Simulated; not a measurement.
# Cl on Pd(111): change of the work function, part 4 of 5

Wanted: Δφ(θ) for Cl/Pd(111), starting from the fcc site.

unnamed code; plane-wave DFT, PBE, unnamed-code PAW (the session's first sound run).

So far, work function, upper face (eV): step 2 (the clean slab) 5.27; step 3 (37 atoms, coverage 0.111 ML, cell 3x3) 5.35; step 4 (17 atoms, coverage 0.25 ML, cell 2x2) 5.46.

### Step 5. The covered slab, k-mesh 6×6×1, coverage 0.5 ML

System of this step: Cl/Pd(111). The cell holds 18 atoms: 16 Pd and 2 Cl. Cell: a = 5.501 Å, b = 5.501 Å, c = 26.814 Å, α = 90.0°, β = 90.0°, γ = 60.0°. Vacuum lies along c.

Another coverage, to see how the dipoles act on each other as their distance changes.

Input file input.yaml:

```yaml
crystal:
  lattice:
    - [5.5012907577, 0.0, 0.0]
    - [2.7506453788, 4.7642575497, 0.0]
    - [0.0, 0.0, 26.8137506125]
  atoms:
    - { symbol: Pd, position: [0.0, 0.0, 0.33564868] }
    - { symbol: Pd, position: [0.1666666667, 0.1666666667, 0.4194076655] }
    - { symbol: Pd, position: [0.3333333333, 0.3333333333, 0.5049604933] }
    - { symbol: Pd, position: [0.0, 0.0, 0.5908766921] }
    - { symbol: Pd, position: [0.0, 0.5, 0.33564868] }
    - { symbol: Pd, position: [0.1666666667, 0.6666666667, 0.4194076655] }
    - { symbol: Pd, position: [0.3333333333, 0.8333333333, 0.5049604933] }
    - { symbol: Pd, position: [0.0, 0.5, 0.5908766921] }
    - { symbol: Pd, position: [0.5, 0.0, 0.33564868] }
    - { symbol: Pd, position: [0.6666666667, 0.1666666667, 0.4194076655] }
    - { symbol: Pd, position: [0.8333333333, 0.3333333333, 0.5049604933] }
    - { symbol: Pd, position: [0.5, 0.0, 0.5908766921] }
    - { symbol: Pd, position: [0.5, 0.5, 0.33564868] }
    - { symbol: Pd, position: [0.6666666667, 0.6666666667, 0.4194076655] }
    - { symbol: Pd, position: [0.8333333333, 0.8333333333, 0.5049604933] }
    - { symbol: Pd, position: [0.5, 0.5, 0.5908766921] }
    - { symbol: Cl, position: [0.1666666667, 0.1666666667, 0.66435132] }
    - { symbol: Cl, position: [0.6666666667, 0.1666666667, 0.66435132] }
kpoints:
  mp_grid: { grid: [6, 6, 1] }
hamiltonian:
  xc: pbe
scf:
  occupations: { method: fermi_dirac, width: 0.1 }
  convergence: { dr2_threshold: 1.0e-08 }
efield:
  axis: 3
  dipole_correction: true
  ramp_position: 0.97
  ramp_width: 0.06
relax:
  f_tol: 0.02
  max_steps: 60
  constraints: [{ sites: [0, 1, 4, 5, 8, 9, 12, 13] }]
output:
  bader: true
  dos: { projected: true, e_range: [-8, 4] }
  write_potential: true
  write_density: true
  volumetric_format: npy
```

Started as:

```console
$ dft run input.yaml --threads 4 --pin off --max-ram 12288MiB --backend cpu --events-out ev --progress --plain --runs-dir out
```

Numbers of over 12 decimals in the logs are rounded to 6 here.

The program printed:

```text
[...]
Crystal: 18 atoms, lattice volume = 702.777 Å³
Basis set: ecut = 420 eV, 13691 PW (Γ), exchange–correlation on 80×80×360 points (8 copies of the dense FFT grid, shifted against one another)
Bands: 182, of which v1, the nominal top of the filled ones, is band 151 counted from 1 (150 counted from 0)
Symmetry: 4 space group operations
[...]
2     Pd      0.0162     0.0000
     3     Pd      0.1535     0.0010
     4     Pd     -0.0274     0.0000
     5     Pd      0.0279     0.0000
     6     Pd     -0.0004     0.0000
     7     Pd      0.1166     0.0017
[...]
14     Pd     -0.0004     0.0000
    15     Pd      0.1166     0.0017
    16     Cl     -0.2841     0.0027
    17     Cl     -0.2841     0.0027
  estimated error of the sums over rays = 3.2e-4 e
[key lines of the parts left out:]
SCF converged after 11 iterations
Free energy (F): -113722.292035 eV
Fermi energy:    3.687709 eV
Dipole field:    D = -0.013087 V/Å  (p = -0.050827 e·Å, saw-weighted, corrected)
Work function:   Φ+ = 5.5799 eV   Φ− = 5.2289 eV
```

It took 5.2 min on 4 threads of Arm Neoverse V2, shared host; peak memory 3.3 GiB.

Step by step:

```
step  energy less that of the first step (eV)  largest force component (eV/Å)
   1                                   0.0000                          0.5293
   2                                  -0.0531                          0.2582
   3                                  -0.0751                          0.1052
   4                                  -0.0871                          0.0434
   5                                  -0.0881                          0.0031
```

The run keeps the 4 symmetry operations that it works with, so distortions that break them were not tested.

The atoms that moved most (Å):

```
atom     dx     dy      dz  length
Cl18  0.000  0.273  -0.017   0.274
Cl17  0.000  0.273  -0.017   0.274
 Pd8  0.000  0.073  -0.017   0.074
Pd16  0.000  0.073  -0.017   0.074
 Pd7  0.000  0.008   0.042   0.043
Pd15  0.000  0.008   0.042   0.043
 Pd4  0.000  0.020   0.024   0.032
Pd12  0.000  0.020   0.024   0.032
```

The relaxed structure:

```cif
data_structure
_symmetry_space_group_name_H-M 'P 1'
_symmetry_Int_Tables_number 1
_cell_length_a 5.5013
_cell_length_b 5.5013
_cell_length_c 26.8138
_cell_angle_alpha 90.000
_cell_angle_beta 90.000
_cell_angle_gamma 60.000
_cell_volume 702.78
loop_
_atom_site_label
_atom_site_type_symbol
_atom_site_fract_x
_atom_site_fract_y
_atom_site_fract_z
_atom_site_occupancy
Pd1 Pd 0.00000 0.00000 0.33565 1
Pd2 Pd 0.16667 0.16667 0.41941 1
Pd3 Pd 0.33274 0.33452 0.50394 1
Pd4 Pd 0.99785 0.00429 0.59178 1
Pd5 Pd 0.00000 0.50000 0.33565 1
Pd6 Pd 0.16667 0.66667 0.41941 1
Pd7 Pd 0.33253 0.83495 0.50653 1
Pd8 Pd 0.99239 0.51522 0.59025 1
Pd9 Pd 0.50000 0.00000 0.33565 1
Pd10 Pd 0.66667 0.16667 0.41941 1
Pd11 Pd 0.83274 0.33452 0.50394 1
Pd12 Pd 0.49785 0.00429 0.59178 1
Pd13 Pd 0.50000 0.50000 0.33565 1
Pd14 Pd 0.66667 0.66667 0.41941 1
Pd15 Pd 0.83253 0.83495 0.50653 1
Pd16 Pd 0.49239 0.51522 0.59025 1
Cl17 Cl 0.13798 0.22404 0.66371 1
Cl18 Cl 0.63798 0.22404 0.66371 1
```

The density of states has structure finer than the step of the table below, so its rows give means over 0.5 eV, whole bins alone (the curve runs from -8 to 1.98 eV). Peaks (eV: height): -2.68: 51.0, -2.41: 60.8, -2.23: 60.3, -1.62: 50.5, -1.05: 45.5, -0.27: 56.3, -0.18: 55.2.

Table of density of states by energy, zero at the Fermi level; means over each step:

```
energy (eV)  density of states (states/eV a cell)
       -7.0                                     0
       -6.5                                  1.32
       -6.0                                  3.79
       -5.5                                  6.88
       -5.0                                  13.6
       -4.5                                  32.9
       -4.0                                  29.7
       -3.5                                  27.4
       -3.0                                  29.5
       -2.5                                  40.0
       -2.0                                  33.7
       -1.5                                  32.7
       -1.0                                  33.9
       -0.5                                  33.1
        0.0                                  35.6
        0.5                                  5.24
        1.0                                  5.00
        1.5                                  4.48
```

The relaxation took 5 steps and lowered the energy by 0.088 eV; the largest force on the free atoms ends at 0.0031 eV/Å.

The covered face has 5.58 eV, +0.31 eV against the clean one; the bare back face has moved by -0.02 eV, a measure of how thin the slab is.

### Step 6. The covered slab, k-mesh 12×12×1, coverage 1 ML

System of this step: Cl/Pd(111). The cell holds 5 atoms: 4 Pd and 1 Cl. Cell: a = 2.751 Å, b = 2.751 Å, c = 26.814 Å, α = 90.0°, β = 90.0°, γ = 60.0°. Vacuum lies along c.

Another coverage, to see how the dipoles act on each other as their distance changes.

input.yaml, the sections that differ from step 5:

```yaml
crystal:
  lattice:
    - [2.7506453788, 0.0, 0.0]
    - [1.3753226894, 2.3821287749, 0.0]
    - [0.0, 0.0, 26.8137506125]
  atoms:
    - { symbol: Pd, position: [0.0, 0.0, 0.33564868] }
    - { symbol: Pd, position: [0.3333333333, 0.3333333333, 0.4194076655] }
    - { symbol: Pd, position: [0.6666666667, 0.6666666667, 0.5049604933] }
    - { symbol: Pd, position: [0.0, 0.0, 0.5908766921] }
    - { symbol: Cl, position: [0.3333333333, 0.3333333333, 0.66435132] }
kpoints:
  mp_grid: { grid: [12, 12, 1] }
relax:
  f_tol: 0.02
  max_steps: 60
  constraints: [{ sites: [0, 1] }]
output:
  bader: true
  write_potential: true
  write_density: true
  volumetric_format: npy
# hamiltonian, scf, efield: as in step 5
```

The program printed:

```text
[...]
Crystal: 5 atoms, lattice volume = 175.694 Å³
Basis set: ecut = 420 eV, 3431 PW (Γ), exchange–correlation on 40×40×360 points (8 copies of the dense FFT grid, shifted against one another)
Bands: 48, of which v1, the nominal top of the filled ones, is band 40 counted from 1 (39 counted from 0)
Symmetry: 6 space group operations
[...]
- { symbol: Pd, position: [0.666667, 0.666667, 0.504823] }
[...]
- { symbol: Cl, position: [0.333333, 0.333333, 0.673065] }
--- Bader charges: 5 sites ---
  site symbol  charge [e]  shift [e]
     0     Pd     -0.0282     0.0000
     1     Pd      0.0272     0.0000
     2     Pd      0.0152     0.0000
     3     Pd      0.1663     0.0001
     4     Cl     -0.1805     0.0001
  estimated error of the sums over rays = 3.4e-4 e
[key lines of the parts left out:]
SCF converged after 8 iterations
Free energy (F): -28969.646961 eV
Fermi energy:    4.228330 eV
Dipole field:    D = -0.021723 V/Å  (p = -0.021092 e·Å, saw-weighted, corrected)
Work function:   Φ+ = 5.8035 eV   Φ− = 5.2210 eV
```

Wall time 24 s (4 threads); peak memory 0.44 GiB; 93 s of CPU time.

The steps of the relaxation:

```
step  energy less that of the first step (eV)  largest force component (eV/Å)
   1                                   0.0000                          0.7544
   2                                  -0.0400                          0.4264
   3                                  -0.0708                          0.1186
   4                                  -0.0727                          0.0442
   5                                  -0.0729                          0.0004
```

The run keeps the 6 symmetry operations that it works with, so distortions that break them were not tested.

The atoms that moved most (Å):

```
atom     dx     dy      dz  length
 Cl5  0.000  0.000   0.234   0.234
 Pd4  0.000  0.000  -0.010   0.010
```

The relaxed structure:

```xyz
5
Lattice="2.7506 0.0000 0.0000 1.3753 2.3821 0.0000 0.0000 0.0000 26.8138" Properties=species:S:1:pos:R:3
Pd    0.0000    0.0000    9.0000
Pd    1.3753    0.7940   11.2459
Pd    2.7506    1.5881   13.5362
Pd    0.0000    0.0000   15.8333
Cl    1.3753    0.7940   18.0474
```

The relaxation took 5 steps and lowered the energy by 0.073 eV; the largest force on the free atoms ends at 4.1e-4 eV/Å.

The covered face has 5.80 eV, +0.54 eV against the clean one; the bare back face has moved by -0.03 eV, a measure of how thin the slab is.

### Step 7. Work function against coverage

This step: plane-wave DFT, PBE, unnamed-code PAW; work function against coverage (unnamed code).

The runs are now put side by side.

Numbers from this step:

| Item | Value |
| --- | --- |
| work function of the clean face | 5.268 eV |
| largest change of the work function | 0.5353 eV |

Table of work function of the covered face by coverage:

```
coverage (adsorbates/nm²)  work function of the covered face (eV)
                     0.00                                    5.27
                     1.70                                    5.35
                     3.82                                    5.46
                     7.63                                    5.58
                    15.26                                    5.80
```

The dipole per adsorbate comes from the change of the cell's dipole. Coverage, by row:

```
coverage (1/nm²)  coverage (ML)  work function (eV)  change (eV)  dipole per adsorbate, positive end outwards (debye)  mean height of the added atoms over the highest substrate atom (Å)
           1.696         0.1111               5.349      0.08119                                               -0.135                                                               1.822
           3.815           0.25                5.46       0.1915                                               -0.149                                                               1.845
           7.631            0.5                5.58       0.3117                                               -0.115                                                               1.929
           15.26              1               5.803       0.5353                                               -0.098                                                               2.214
```

### Step 8. The 0.25 ML cell at another level of theory, cutoff 1110 eV, functional PBE

This step: plane-wave DFT, PBE, JTH PAW (unnamed code).

System of this step: Cl/Pd(111). The cell holds 17 atoms: 16 Pd and 1 Cl. Cell: a = 5.501 Å, b = 5.501 Å, c = 26.814 Å, α = 90.0°, β = 90.0°, γ = 60.0°. Vacuum lies along c.

The geometry is kept and the functional is PBE; other changes against the main runs: JTH PAW files and cutoff 420 → 1110.

Input file input.yaml:

```yaml
crystal:
  lattice:
    - [5.5012907577, 0.0, 0.0]
    - [2.7506453788, 4.7642575498, 0.0]
    - [0.0, 0.0, 26.8137506125]
  atoms:
    - { symbol: Pd, position: [0.0, 0.0, 0.33564868] }
    - { symbol: Pd, position: [0.1666666667, 0.1666666667, 0.4194076655] }
    - { symbol: Pd, position: [0.3329716581, 0.3329716581, 0.5043892035] }
    - { symbol: Pd, position: [-0.0029824474, -0.0029824474, 0.5917657853] }
    - { symbol: Pd, position: [0.0, 0.5, 0.33564868] }
    - { symbol: Pd, position: [0.1666666667, 0.6666666667, 0.4194076655] }
    - { symbol: Pd, position: [0.3329716581, 0.8340566838, 0.5043892035] }
    - { symbol: Pd, position: [-0.0029824474, 0.5059648948, 0.5917657853] }
    - { symbol: Pd, position: [0.5, 0.0, 0.33564868] }
    - { symbol: Pd, position: [0.6666666667, 0.1666666667, 0.4194076655] }
    - { symbol: Pd, position: [0.8340566838, 0.3329716581, 0.5043892035] }
    - { symbol: Pd, position: [0.5059648948, -0.0029824474, 0.5917657853] }
    - { symbol: Pd, position: [0.5, 0.5, 0.33564868] }
    - { symbol: Pd, position: [0.6666666667, 0.6666666667, 0.4194076655] }
    - { symbol: Pd, position: [0.8333333333, 0.8333333333, 0.5074613806] }
    - { symbol: Pd, position: [0.5, 0.5, 0.5891345089] }
    - { symbol: Cl, position: [0.1666666667, 0.1666666667, 0.6605676298] }
kpoints:
  mp_grid: { grid: [6, 6, 1] }
hamiltonian:
  xc: pbe
  pseudopotentials: { kind: paw, source: jth }
scf:
  occupations: { method: fermi_dirac, width: 0.1 }
  convergence: { dr2_threshold: 1.0e-08 }
efield:
  axis: 3
  dipole_correction: true
  ramp_position: 0.97
  ramp_width: 0.06
output:
  write_potential: true
  write_density: true
  volumetric_format: npy
```

The program printed:

```text
Warning: <dir> the checks of this Pd dataset prove no rule for summing its radial tables, as where they were carried onto another mesh than they were made on, and Gregory's rule is taken, under which a leading mesh point left out moves its sums only by what lay on the interval it spanned. That does not make them correct, and they differ from Quantum ESPRESSO's on this file; a re-export a fraction of a mesh step off can move them. hamiltonian.pseudopotentials.radial_quadrature: simpson_from_first_knot sums it by `pw.x`'s rule; on a PAW file no value gives `pw.x`'s numbers. What more to know: hamiltonian.pseudopotentials.radial_quadrature, in the input reference
Warning: <dir> the checks of this Cl dataset prove no rule for summing its radial tables, as where they were carried onto another mesh than they were made on, and Gregory's rule is taken, under which a leading mesh point left out moves its sums only by what lay on the interval it spanned. That does not make them correct, and they differ from Quantum ESPRESSO's on this file; a re-export a fraction of a mesh step off can move them. hamiltonian.pseudopotentials.radial_quadrature: simpson_from_first_knot sums it by `pw.x`'s rule; on a PAW file no value gives `pw.x`'s numbers. What more to know: hamiltonian.pseudopotentials.radial_quadrature, in the input reference
Warning: basis.ecutrho_ratio 4 (ecutrho = 4440 eV, dense FFT grid 60×60×300): the grid does not resolve the core-correction charge of Pd (measure 0.09 e/Å^2.5), Cl (0.09); warned from 0.08. The energy and each atom's force then go with where the atoms sit on the grid: [figures from the program's tests cut] If this deck is also warned that a cutoff or its ratio is below what is recommended, mend that before anything b [...]
[...]
Crystal: 17 atoms, lattice volume = 702.777 Å³
Basis set: ecut = 1110 eV, 58903 PW (Γ)
Bands: 177, of which v1, the nominal top of the filled ones, is band 148 counted from 1 (147 counted from 0)
Symmetry: 6 space group operations
[...]
k-points: 7 of 36 (time reversal used)
[...]
SCF iter   1: F=—  HF=-112544.177812 eV  |F-HF|=—  |Δ(HF+E_count)|=         —  Δρ=3.94e-2  dr2=1.76e1  ethr=3.10e-3  p=-0.000 e·Å  D=-1.38e-7 V/Å  ΔV_dip=0.00 eV  dr2_dipole=1.37e0  V_vac-E_F(+/−)=6.12/6.12 eV  ⟨swp⟩=15.9  Hψ=8669  notcnv=0  defer=80
[...]
SCF iter  14: F=-112540.733645 eV  HF=-112540.733645 eV  |F-HF|=4.86e-9  |Δ(HF+E_count)|=   3.67e-9  Δρ=4.00e-7  dr2=4.60e-9  ethr=3.39e-12  p=-0.035 e·Å  D=-9.05e-3 V/Å  ΔV_dip=0.24 eV  dr2_dipole=8.12e-10  V_vac-E_F(+/−)=5.46/5.22 eV  ⟨swp⟩=21.7  Hψ=6774  notcnv=0
SCF 1 converged in 14 iterations: F = -112540.733645 eV  dr2 = 4.60e-9
[...]
SCF converged after 14 iterations
Free energy (F): -112540.733645 eV
[...]
Internal energy: -112539.636253 eV  (E = F + TS)
E sigma→0 (E₀):  -112540.184949 eV
Entropy (-TS):   -1.097393 eV (-64.553 meV/atom)
Fermi energy:    4.886552 eV
Dipole field:    D = -0.009029 V/Å  (p = -0.035068 e·Å, saw-weighted, corrected)
Work function:   Φ+ = 5.4645 eV   Φ− = 5.2224 eV
[...]
--- Band table (eV; the first three rows and the last of 7) ---
  k-point 0: bands = [... 144 lower, 5.0185, 5.0895, 5.1257, 5.1257, 5.2110, 5.2171, 5.2171, 5.6823, ... 25 higher]
  k-point 1: bands = [... 144 lower, 4.8913, 4.9010, 4.9326, 4.9683, 5.0247, 5.0578, 5.0606, 5.7530, ... 25 higher]
  k-point 2: bands = [... 144 lower, 4.7204, 4.7771, 4.8288, 4.8330, 4.8909, 4.9800, 5.0393, 5.0741, ... 25 higher]
  k-point 6: bands = [... 144 lower, 4.6155, 4.6294, 4.6430, 4.6805, 4.6815, 4.7111, 4.7184, 4.8391, ... 25 higher]
```

The job ended after 3.4 min (4 threads; peak memory 9.8 GiB; 14 min of CPU time).

The column dr2 measures how far the density is from self-consistency, as an energy; F and HF (Harris–Foulkes) agree once it is small.

Numbers from this step:

* energy at zero smearing: -112540.1849 eV
* work function, upper face: 5.465 eV
* work function, lower face: 5.222 eV
* dipole along the normal: -0.03507 e·Å
* step between the vacuum levels: 0.2421 eV

The work function comes to 5.46 eV, +0.00 eV from the first level.

### Step 9. The 0.25 ML cell at another level of theory, cutoff 420 eV, functional revpbe

This step: plane-wave DFT, revPBE, unnamed-code PAW (unnamed code).

The geometry is kept and the functional is revPBE.

Changes to input.yaml since step 8:

```diff
@@ -26,4 +26,3 @@
 hamiltonian:
-  xc: pbe
-  pseudopotentials: { kind: paw, source: jth }
+  xc: revpbe
 scf:
```

The program printed:

```text
[...]
Crystal: 17 atoms, lattice volume = 702.777 Å³
Basis set: ecut = 420 eV, 13691 PW (Γ)
Bands: 177, of which v1, the nominal top of the filled ones, is band 148 counted from 1 (147 counted from 0)
Symmetry: 6 space group operations
[...]
k-points: 7 of 36 (time reversal used)
[...]
SCF iter   1: F=—  HF=-112733.794455 eV  |F-HF|=—  |Δ(HF+E_count)|=         —  Δρ=8.93e-3  dr2=2.85e0  ethr=1.77e-3  p=-0.034 e·Å  D=-8.73e-3 V/Å  ΔV_dip=0.23 eV  dr2_dipole=5.14e-4  V_vac-E_F(+/−)=5.12/4.89 eV  ⟨swp⟩=7.1  Hψ=5290  notcnv=0  defer=63
[...]
SCF iter  14: F=-112733.711741 eV  HF=-112733.711741 eV  |F-HF|=1.67e-9  |Δ(HF+E_count)|=   2.62e-9  Δρ=4.24e-7  dr2=2.87e-9  ethr=3.39e-12  p=-0.042 e·Å  D=-1.09e-2 V/Å  ΔV_dip=0.29 eV  dr2_dipole=8.86e-11  V_vac-E_F(+/−)=5.35/5.06 eV  ⟨swp⟩=3.0  Hψ=2544  notcnv=0
SCF 1 converged in 14 iterations: F = -112733.711741 eV  dr2 = 2.87e-9
[...]
SCF converged after 14 iterations
Free energy (F): -112733.711741 eV
[...]
Internal energy: -112732.620557 eV  (E = F + TS)
E sigma→0 (E₀):  -112733.166149 eV
Entropy (-TS):   -1.091185 eV (-64.187 meV/atom)
Fermi energy:    3.532744 eV
Dipole field:    D = -0.010887 V/Å  (p = -0.042282 e·Å, saw-weighted, corrected)
Work function:   Φ+ = 5.3515 eV   Φ− = 5.0596 eV
[...]
--- Band table (eV; the first three rows and the last of 7) ---
  k-point 0: bands = [... 144 lower, 3.6658, 3.7372, 3.7750, 3.7750, 3.8622, 3.8687, 3.8687, 4.3435, ... 25 higher]
  k-point 1: bands = [... 144 lower, 3.5395, 3.5483, 3.5811, 3.6173, 3.6753, 3.7056, 3.7085, 4.3927, ... 25 higher]
  k-point 2: bands = [... 144 lower, 3.3630, 3.4206, 3.4754, 3.4771, 3.5362, 3.6287, 3.6854, 3.7235, ... 25 higher]
  k-point 6: bands = [... 144 lower, 3.2611, 3.2762, 3.2904, 3.3284, 3.3287, 3.3596, 3.3657, 3.4906, ... 25 higher]
```

Run time: 41 s. Hardware: 4 threads; peak memory 2.6 GiB.

Numbers from this step:

```
energy at zero smearing        : -112733.1661 eV
work function, upper face      : 5.351 eV
work function, lower face      : 5.060 eV
dipole along the normal        : -0.04228 e·Å
step between the vacuum levels : 0.2919 eV
```

The work function comes to 5.35 eV, -0.11 eV from the first level.

(Continued in part 5 of 5.)

[Logs are printed without paths, hosts, clocks, repeated set-up lines and the standing remarks that a program may print on its own settings, such as how far it seeks lower states.]

[Hosts, paths, dates, database ids (printed as entryN), source tags and the programs' standing remarks are cut or masked in the printed files.]

[Maps of the electrostatic potential energy from the unnamed code leave out the sawtooth potential of an applied field or a dipole correction, so their vacuum need not be flat; planar profiles and work functions include it.]
